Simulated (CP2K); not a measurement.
Two runs for the O K edge of urea. Run A: CP2K XAS_TDP, all-electron GAPW, PBEh(45%), aug-cc-pVDZ, TDA, no relativity. Run B differs in one setting.

First lines with a strength over 0.0015. A:

```
            atom  energy (eV)  states  strength, one atom
O4 (bonded to C)       528.04       1              0.0345
                       530.91       1              0.0033
                       531.23       1              0.0017
                       532.74       1              0.0021
                       533.20       1              0.0055
```

B:

```
            atom  energy (eV)  states  strength, one atom
O4 (bonded to C)       533.90       1              0.0398
                       537.90       1              0.0049
                       538.21       1              0.0034
                       538.75       1              0.0015
                       538.99       1              0.0018
```

**Question.** Which was it: the functional, the basis, GW2X switched on, scalar relativity switched on?

The functional (functional from PBEh(45%) to PBEh(60%); the lines alone don't name the new value). A functional moves all lines by electronvolts and changes their spacings and strengths. Against PBEh(45%) in aug-cc-pVDZ, the leading line moves by +5.86 eV, to 533.90 eV; the strength of O4's goes from 0.0345 to 0.0398. The next line of O4 over the strength cut lies 4.00 eV higher, against 2.87.

Measured cost of the runs behind these results (CP2K, core-level spectrum, CH4N2O, 8 atoms, basis aug-cc-pVDZ), all on 2 threads of Arm Neoverse V1, shared host:

| level | wall time |
| --- | --- |
| PBEh(45%), all-electron | 37 s |
| PBEh(60%), all-electron | 36 s |

[Banner, clock and machine lines of the logs are left out without a mark of their own.]

[Logs are printed without paths, hosts, clocks, repeated set-up lines and the standing remarks that a program may print on its own settings, such as how far it seeks lower states.]

[Hosts, paths, dates, database ids (printed as entryN), source tags and the programs' standing remarks are cut or masked in the printed files.]
